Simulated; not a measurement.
## How fast states decay through KRbLiAsF6

Wanted: the relaxed cell of KRbLiAsF6, its band edges and its decay constants. It is built by putting Rb for part of the K in the K2LiAsF6 structure of space group Fm-3m, with the volume rescaled by atomic radii. The parent structure comes from the Materials Project.

Main program and level: unnamed code; PBE DFT, plane waves, PAW files, in the first sound run; inputs show where later runs differ.

The structure was built from a prototype and need not be the compound's stable phase.

**1. Set-up**

It takes space group F-43m (No. 216, cubic). The conventional cell has a = 8.455 Å, b = 8.455 Å, c = 8.455 Å, α = 90.00°, β = 90.00°, γ = 90.00°. K has 12 F at 2.99 Å nearest. Nearest to Rb lie 12 F at 2.99 Å. Nearest to Li lie 6 F at 2.13 Å. Nearest to As lie 6 F at 2.10 Å. F has 1 As at 2.10 Å and 1 Li at 2.13 Å and 2 Rb at 2.99 Å and 2 K at 2.99 Å nearest. It derives from K2LiAsF6. Rb for part of the K in the K2LiAsF6 structure of space group Fm-3m. Farther neighbours and most contacts between anions are not listed.

**2. Relaxing the new crystal**

The substituted atoms don't fit the parent's cell, so cell and atoms relax together. A small smearing keeps the run stable in case the gap closes on the way.

File input.yaml:

```yaml
crystal:
  lattice:
    - [0.0, 4.22754396, 4.22754396]
    - [4.22754396, 0.0, 4.22754396]
    - [4.22754396, 4.22754396, 0.0]
  atoms:
    - { symbol: K, position: [0.75, 0.75, 0.75] }
    - { symbol: Rb, position: [0.25, 0.25, 0.25] }
    - { symbol: Li, position: [0.5, 0.5, 0.5] }
    - { symbol: As, position: [0.0, 0.0, 0.0] }
    - { symbol: F, position: [0.75166, 0.24834, 0.24834] }
    - { symbol: F, position: [0.24834, 0.24834, 0.75166] }
    - { symbol: F, position: [0.24834, 0.75166, 0.75166] }
    - { symbol: F, position: [0.24834, 0.75166, 0.24834] }
    - { symbol: F, position: [0.75166, 0.24834, 0.75166] }
    - { symbol: F, position: [0.75166, 0.75166, 0.24834] }
kpoints:
  mp_grid: { grid: [4, 4, 4] }
scf:
  occupations: { method: gaussian, width: 0.03 }
hamiltonian:
  xc: pbe
output:
  forces: true
  stress: true
relax:
  f_tol: 0.02
  max_steps: 60
  cell: {}
```

Run with:

```bash
$ dft run input.yaml --threads 2 --pin off --max-ram 4096MiB --backend cpu --events-out ev --progress --plain --runs-dir out
```

Numbers of over 12 decimals in the logs are rounded to 6 here.

Output:

```text
Engine: dft, aarch64-unknown-linux-gnu
Pseudopotentials: kind: paw
Pseudopotential: K, paw, valence charge 9, recommended cutoff 420 eV (normal), K.paw
Pseudopotential: Rb, paw, valence charge 9, recommended cutoff 420 eV (normal), Rb.paw
Pseudopotential: Li, paw, valence charge 3, recommended cutoff 420 eV (normal), Li.paw
Pseudopotential: As, paw, valence charge 15, recommended cutoff 420 eV (normal), As.paw
Pseudopotential: F, paw, valence charge 7, recommended cutoff 420 eV (normal), F.paw
Functional definition: PBE
  parameter kappa = 0.804
  parameter beta = 0.066725
  exchange = pbe_x(kappa = kappa, mu = beta*pi^2/3)
  correlation = pbe_c(beta = beta)
Crystal: 10 atoms, lattice volume = 151.110 Å³
Basis set: ecut = 420 eV, 2891 PW (Γ), exchange–correlation on 80×80×80 points (8 copies of the dense FFT grid, shifted against one another)
Bands: 49, of which v1, the nominal top of the filled ones, is band 39 counted from 1 (38 counted from 0)
Symmetry: 24 space group operations
Space group: F-43m (ITA 216), of the structure as read, at distance tolerance 5.3e-5 Å
k-points: 8 of 64 (time reversal used)
Non-local potential: K, projectors of the file, l = 0: 3, l = 1: 2, l = 2: 2
Non-local potential: Rb, projectors of the file, l = 0: 3, l = 1: 2, l = 2: 2
Non-local potential: Li, projectors of the file, l = 0: 3, l = 1: 2, l = 2: 1
Non-local potential: As, projectors of the file, l = 0: 2, l = 1: 2, l = 2: 3, l = 3: 1
Non-local potential: F, projectors of the file, l = 0: 2, l = 1: 2, l = 2: 1
PAW form: soft (Blöchl's): semilocal exchange-correlation on the pseudo side does not see the compensation charge
PAW one-centre angular grid: K, 110 points (default); XC on 64 Gauss nodes
PAW one-centre angular grid: Rb, 110 points (default); XC on 64 Gauss nodes
PAW one-centre angular grid: Li, 110 points (default); XC on 64 Gauss nodes
PAW one-centre angular grid: As, 590 points (default); XC on 64 Gauss nodes
PAW one-centre angular grid: F, 110 points (default); XC on 64 Gauss nodes
Initial density: superposition of atomic densities (neutral atoms: chi_scale 0, normalization atom), corrected by the library's trained network
Initial wavefunctions: pseudopotential atomic-orbital guess
Functional: x = pbe(κ = 0.804, μ = 0.219515), c = pbe(β = 0.066725)
SCF iter   1: F=—  HF=-14724.923812 eV  |F-HF|=—  |Δ(HF+E_count)|=         —  Δρ=9.55e-4  dr2=1.59e-3  ethr=1.77e-3  ⟨swp⟩=8.6  Hψ=1859  notcnv=0
preconditioner: auto → Resta (q_TF=auto, 2.444 Å⁻¹)  ε∞=3.2  [insulator: Δε(μ)=4.544 eV  Ē_g=16.438 eV  σ=0.030 eV  W_gap=1.00  n_scr=26 (ndim 8)  ℏωp=24.2 eV  f_vac=0.054  D(μ)=0.00/eV (n_scr^D=0)  ε∞_Penn≈3.2]
SCF iter   2: F=—  HF=-14724.923855 eV  |F-HF|=—  |Δ(HF+E_count)|=   4.34e-5  Δρ=4.43e-4  dr2=4.31e-4  ethr=2.04e-6  ⟨swp⟩=2.1  Hψ=784  notcnv=0  defer=16
SCF iter   3: F=—  HF=-14724.924024 eV  |F-HF|=—  |Δ(HF+E_count)|=   1.68e-4  Δρ=2.14e-4  dr2=9.56e-5  ethr=5.52e-7  ⟨swp⟩=2.0  Hψ=658  notcnv=0  defer=16
SCF iter   4: F=—  HF=-14724.924255 eV  |F-HF|=—  |Δ(HF+E_count)|=   2.31e-4  Δρ=7.48e-5  dr2=1.15e-5  ethr=1.23e-7  ⟨swp⟩=2.0  Hψ=658  notcnv=0  defer=16
SCF iter   5: F=—  HF=-14724.924255 eV  |F-HF|=—  |Δ(HF+E_count)|=   2.15e-7  Δρ=2.28e-5  dr2=9.58e-7  ethr=1.48e-8  ⟨swp⟩=2.0  Hψ=658  notcnv=0  defer=16
SCF iter   6: F=—  HF=-14724.924255 eV  |F-HF|=—  |Δ(HF+E_count)|=   1.21e-7  Δρ=2.04e-5  dr2=4.00e-7  ethr=1.23e-9  ⟨swp⟩=2.0  Hψ=658  notcnv=0  defer=16
SCF iter   7: F=-14724.924255 eV  HF=-14724.924255 eV  |F-HF|=7.35e-9  |Δ(HF+E_count)|=   1.81e-7  Δρ=2.78e-6  dr2=1.32e-8  ethr=1.28e-10  ⟨swp⟩=2.0  Hψ=1394  notcnv=0
SCF 1 converged in 7 iterations: F = -14724.924255 eV  dr2 = 1.32e-8
  greatest PAW one-centre occupation: 1.000 electrons in one spin orbital (limit 2), on the As atom at site 3 (counted from 0), in its partial waves of l = 2
relax step   1: F+E_penalty+E_count = -14724.92425493 eV  Δ(F+E_penalty+E_count) = +0.000e0 eV  max|allowed force component| = 2.437e-1 eV/Å  Δτ_max = 0.0000 Å  P = -0.907 GPa  Ω = 151.110 Å³  (7 SCF iters, dr2 threshold 1.00e-7 eV, accepted)
Crystal: 10 atoms, lattice volume = 150.130 Å³
Initial density: handed on by an earlier stage of this run
Initial wavefunctions: those handed on with the density
iter 1 solved again at ethr=1.68e-6 eV; its pass at ethr=3.10e-3 eV (dr2=1.31e-3 eV) is discarded
SCF iter   1: F=—  HF=-14724.939584 eV  |F-HF|=—  |Δ(HF+E_count)|=         —  Δρ=2.00e-3  dr2=1.20e-3  ethr=1.68e-6  ⟨swp⟩=2.5  Hψ=1701  notcnv=0
preconditioner: auto → Resta (q_TF=auto, 2.446 Å⁻¹)  ε∞=3.2  [insulator: Δε(μ)=4.583 eV  Ē_g=16.524 eV  σ=0.030 eV  W_gap=1.00  n_scr=26 (ndim 8)  ℏωp=24.2 eV  f_vac=0.051  D(μ)=0.00/eV (n_scr^D=0)  ε∞_Penn≈3.2]
SCF iter   2: F=—  HF=-14724.939428 eV  |F-HF|=—  |Δ(HF+E_count)|=   1.56e-4  Δρ=1.03e-3  dr2=3.18e-4  ethr=1.54e-6  ⟨swp⟩=2.0  Hψ=528  notcnv=0
SCF iter   3: F=—  HF=-14724.939648 eV  |F-HF|=—  |Δ(HF+E_count)|=   2.20e-4  Δρ=1.50e-4  dr2=1.66e-5  ethr=4.08e-7  ⟨swp⟩=2.0  Hψ=668  notcnv=0
SCF iter   4: F=—  HF=-14724.939640 eV  |F-HF|=—  |Δ(HF+E_count)|=   8.64e-6  Δρ=3.27e-5  dr2=1.06e-6  ethr=2.13e-8  ⟨swp⟩=2.0  Hψ=696  notcnv=0
SCF iter   5: F=-14724.939640 eV  HF=-14724.939640 eV  |F-HF|=5.35e-7  |Δ(HF+E_count)|=   6.67e-7  Δρ=2.40e-5  dr2=6.23e-7  ethr=1.28e-9  ⟨swp⟩=4.0  Hψ=1217  notcnv=0
SCF 2 converged in 5 iterations: F = -14724.939640 eV  dr2 = 6.23e-7
relax step   2: F+E_penalty+E_count = -14724.93963989 eV  Δ(F+E_penalty+E_count) = -1.538e-2 eV  max|allowed force component| = 5.125e-2 eV/Å  Δτ_max = 0.0108 Å  P = -0.043 GPa  Ω = 150.130 Å³  energy of the carried Pulay correction = +2.840e-3 eV  (5 SCF iters, dr2 threshold 1.00e-6 eV, accepted)
Crystal: 10 atoms, lattice volume = 150.411 Å³
iter 1 solved again at ethr=2.19e-7 eV; its pass at ethr=3.10e-3 eV (dr2=1.70e-4 eV) is discarded
SCF iter   1: F=—  HF=-14724.939290 eV  |F-HF|=—  |Δ(HF+E_count)|=         —  Δρ=7.91e-4  dr2=2.08e-4  ethr=2.19e-7  ⟨swp⟩=2.2  Hψ=1597  notcnv=0
preconditioner: auto → Resta (q_TF=auto, 2.445 Å⁻¹)  ε∞=3.1  [insulator: Δε(μ)=4.592 eV  Ē_g=16.534 eV  σ=0.030 eV  W_gap=1.00  n_scr=26 (ndim 8)  ℏωp=24.2 eV  f_vac=0.053  D(μ)=0.00/eV (n_scr^D=0)  ε∞_Penn≈3.1]
SCF iter   2: F=—  HF=-14724.939266 eV  |F-HF|=—  |Δ(HF+E_count)|=   2.40e-5  Δρ=3.91e-4  dr2=3.55e-5  ethr=2.19e-7  ⟨swp⟩=2.0  Hψ=533  notcnv=0
SCF iter   3: F=—  HF=-14724.939488 eV  |F-HF|=—  |Δ(HF+E_count)|=   2.22e-4  Δρ=1.68e-4  dr2=7.65e-6  ethr=4.55e-8  ⟨swp⟩=2.0  Hψ=704  notcnv=0
SCF iter   4: F=—  HF=-14724.939488 eV  |F-HF|=—  |Δ(HF+E_count)|=   4.59e-7  Δρ=1.01e-5  dr2=2.15e-7  ethr=9.80e-9  ⟨swp⟩=2.8  Hψ=687  notcnv=0
SCF iter   5: F=-14724.939488 eV  HF=-14724.939488 eV  |F-HF|=1.46e-8  |Δ(HF+E_count)|=   4.31e-8  Δρ=4.28e-6  dr2=2.42e-8  ethr=2.10e-10  ⟨swp⟩=4.0  Hψ=1224  notcnv=0
SCF 3 converged in 5 iterations: F = -14724.939488 eV  dr2 = 2.42e-8
relax step   3: F+E_penalty+E_count = -14724.93948755 eV  Δ(F+E_penalty+E_count) = +1.523e-4 eV  max|allowed force component| = 2.720e-4 eV/Å  Δτ_max = 0.0044 Å  P = +0.025 GPa  Ω = 150.411 Å³  energy of the carried Pulay correction = +2.023e-3 eV  (5 SCF iters, dr2 threshold 1.64e-7 eV, accepted)
Initial wavefunctions: pseudopotential atomic-orbital guess (no wavefunctions were taken with the density)
iter 1 solved again at ethr=7.97e-8 eV; its pass at ethr=3.10e-3 eV (dr2=6.22e-5 eV) is discarded
SCF iter   1: F=—  HF=-14724.937715 eV  |F-HF|=—  |Δ(HF+E_count)|=         —  Δρ=3.59e-5  dr2=3.28e-7  ethr=7.97e-8  ⟨swp⟩=3.8  Hψ=2881  notcnv=0
preconditioner: auto → Resta (q_TF=auto, 2.445 Å⁻¹)  ε∞=3.1  [insulator: Δε(μ)=4.588 eV  Ē_g=16.531 eV  σ=0.030 eV  W_gap=1.00  n_scr=26 (ndim 8)  ℏωp=24.2 eV  f_vac=0.053  D(μ)=0.00/eV (n_scr^D=0)  ε∞_Penn≈3.1]
SCF iter   2: F=—  HF=-14724.937932 eV  |F-HF|=—  |Δ(HF+E_count)|=   2.17e-4  Δρ=1.50e-5  dr2=1.01e-7  ethr=4.21e-10  ⟨swp⟩=2.2  Hψ=706  notcnv=0
SCF iter   3: F=—  HF=-14724.937932 eV  |F-HF|=—  |Δ(HF+E_count)|=   5.01e-8  Δρ=7.50e-6  dr2=1.51e-8  ethr=1.30e-10  ⟨swp⟩=2.1  Hψ=491  notcnv=0
SCF iter   4: F=—  HF=-14724.937932 eV  |F-HF|=—  |Δ(HF+E_count)|=   1.79e-8  Δρ=4.94e-7  dr2=4.19e-10  ethr=1.94e-11  ⟨swp⟩=2.0  Hψ=704  notcnv=0
SCF iter   5: F=—  HF=-14724.937932 eV  |F-HF|=—  |Δ(HF+E_count)|=  7.64e-11  Δρ=2.79e-7  dr2=1.46e-10  ethr=1.00e-12  ⟨swp⟩=4.1  Hψ=1356  notcnv=0
SCF iter   6: F=-14724.937932 eV  HF=-14724.937932 eV  |F-HF|=5.46e-12  |Δ(HF+E_count)|=  1.64e-11  Δρ=1.13e-7  dr2=2.50e-11  ethr=1.00e-12  ⟨swp⟩=3.0  Hψ=1048  notcnv=0
SCF 4 converged in 6 iterations: F = -14724.937932 eV  dr2 = 2.50e-11
relax step   4: F+E_penalty+E_count = -14724.93793250 eV  Δ(F+E_penalty+E_count) = +1.555e-3 eV  max|allowed force component| = 3.061e-4 eV/Å  Δτ_max = 0.0000 Å  P = -0.005 GPa  Ω = 150.411 Å³  stress off target by 4.94e-3 GPa  SCF on the basis re-selected at this cell (its energy is not comparable with the rows above)  (6 SCF iters)
basis re-selected at this cell: Δ(F+E_penalty+E_count) = +1.555e-3 eV, ΔP = -0.030 GPa vs the last step (what re-selecting the basis moved, of the pressure what is left beyond the Pulay correction that the steps carried, after the strain that the cell walked since its last selection, with what the two solves' SCF thresholds leave and, on support functions, any second-order correction that the steps lacked; it is no m [...]
SCF converged after 6 iterations
Free energy (F): -14724.937932 eV
Harris-Foulkes:  -14724.937932 eV  (|F-HF|=5.46e-12)
Internal energy: -14724.937932 eV  (E = F + TS)
E sigma→0 (E₀):  -14724.937932 eV
Fermi energy:    6.064373 eV
--- Per-component energies (eV) ---
  E_band       = -761.518170
  E_kinetic    = 1807.538066
  E_local      = -6944.238047  (includes V_loc(G=0)·N_el)
  E_nonlocal   = -78.051620
  E_hartree    = 2851.151960
  E_xc         = -837.148607
  E_vxc        = -1011.499620  (∫ρ·V_xc dr)
  E_paw        = -6455.412676  (= ΣΔE_a)
  E_vpaw       = -237.582954  (= ΣTr[D̂ρ^β])
  E_aug_tail   = 0.012152  (compensation charges beyond the density's cutoff)
  E_ewald      = -5068.789161
  E_smearing   = -0.000000  (= −TS)
  E_closure    = 0.000000  (closes the sum)
  Σ components = -14724.937932   (vs F -14724.937932, Δ=0.00e0)
--- Forces (eV/Å), atoms counted from 1 ---
  atom   1  K     -0.00000000    -0.00000000    -0.00000000
  atom   2  Rb    -0.00000000     0.00000000     0.00000000
  atom   3  Li     0.00000000    -0.00000000    -0.00000000
  atom   4  As     0.00000000     0.00000000     0.00000000
  atom   5  F     -0.00030609    -0.00000000    -0.00000000
  atom   6  F      0.00000000    -0.00000000    -0.00030609
  atom   7  F      0.00030609    -0.00000000    -0.00000000
  atom   8  F      0.00000000    -0.00030609    -0.00000000
  atom   9  F     -0.00000000     0.00030609     0.00000000
  atom  10  F     -0.00000000    -0.00000000     0.00030609
  max |Σ_I F_I| component: 4.64e-18 eV/Å
--- Stress (GPa, compression-positive) ---
       -0.004936      -0.000000      -0.000000
       -0.000000      -0.004936      -0.000000
       -0.000000       0.000000      -0.004936
  P = ⅓ Tr σ = -0.0049 GPa (-0.049 kbar)
--- Relaxed structure (3 steps of the walk, 3 accepted, 1 SCFs on fresh bases) ---
  F+E_penalty+E_count = -14724.93793250 eV   max|allowed force component| = 3.061e-4 eV/Å   (the final SCF, on the basis selected at the relaxed cell)
  cell:  # Å, volume = 150.4114 Å³
    - [0, 4.221015, 4.221015]
    - [4.221015, 0, 4.221015]
    - [4.221015, 4.221015, 0]
  atoms:
    - { symbol: K, position: [0.750000, 0.750000, 0.750000] }
    - { symbol: Rb, position: [0.25, 0.25, 0.25] }
    - { symbol: Li, position: [0.5, 0.5, 0.5] }
    - { symbol: As, position: [0, 0, 0] }
    - { symbol: F, position: [0.753460, 0.246540, 0.246540] }
    - { symbol: F, position: [0.246540, 0.246540, 0.753460] }
    - { symbol: F, position: [0.246540, 0.753460, 0.753460] }
    - { symbol: F, position: [0.246540, 0.753460, 0.246540] }
    - { symbol: F, position: [0.753460, 0.246540, 0.753460] }
    - { symbol: F, position: [0.753460, 0.753460, 0.246540] }
```

Run time: 11 s. Hardware: 2 threads of Arm Neoverse V2, shared host; peak memory 0.41 GiB.

Relaxation path:

```tsv
step	energy less that of the first step (eV)	largest force component (eV/Å)	pressure (GPa)	volume (Å³)
1	0.0000	0.2437	-0.91	151.11
2	-0.0154	0.0513	-0.04	150.13
3	-0.0152	0.0003	0.02	150.41
4*	-0.0137	0.0003	0.00	150.41
```

Relaxation steps marked * repeat the geometry before them on a plane-wave basis chosen anew for their cell, so energy and pressure can jump there.

The run keeps the 24 symmetry operations that it works with, so distortions that break them were not tested.

```tsv
conventional cell, symmetrised	before	after	change
a (Å)	8.455	8.442	-0.2 %
b (Å)	8.455	8.442	-0.2 %
c (Å)	8.455	8.442	-0.2 %
volume (Å³/atom)	15.11	15.04	-0.5 %
```

The atoms that moved most (Å, as changes of fractional coordinates times the final cell):

```tsv
atom	dx	dy	dz	length
F6	0.000	0.000	-0.015	0.015
F8	0.000	-0.015	0.000	0.015
F5	-0.015	0.000	0.000	0.015
F10	0.000	0.000	0.015	0.015
F9	0.000	0.015	0.000	0.015
F7	0.015	0.000	0.000	0.015
```

Final coordinates:

```cif
data_structure
_symmetry_space_group_name_H-M 'P 1'
_symmetry_Int_Tables_number 1
_cell_length_a 5.9694
_cell_length_b 5.9694
_cell_length_c 5.9694
_cell_angle_alpha 60.000
_cell_angle_beta 60.000
_cell_angle_gamma 60.000
_cell_volume 150.41
loop_
_atom_site_label
_atom_site_type_symbol
_atom_site_fract_x
_atom_site_fract_y
_atom_site_fract_z
_atom_site_occupancy
K1 K 0.75000 0.75000 0.75000 1
Rb2 Rb 0.25000 0.25000 0.25000 1
Li3 Li 0.50000 0.50000 0.50000 1
As4 As 0.00000 0.00000 0.00000 1
F5 F 0.75346 0.24654 0.24654 1
F6 F 0.24654 0.24654 0.75346 1
F7 F 0.24654 0.75346 0.75346 1
F8 F 0.24654 0.75346 0.24654 1
F9 F 0.75346 0.24654 0.75346 1
F10 F 0.75346 0.75346 0.24654 1
```

Numbers from this step:

```
free energy  : -14724.9379 eV
Fermi energy : 6.064 eV
pressure     : -0.004936 GPa
```

The largest force component on a free atom ends at 3.1e-4 eV/Å.

[end of part 1 of 3]

[Logs are printed without paths, hosts, clocks, repeated set-up lines and the standing remarks that a program may print on its own settings, such as how far it seeks lower states.]

[Hosts, paths, dates, database ids (printed as entryN), source tags and the programs' standing remarks are cut or masked in the printed files.]
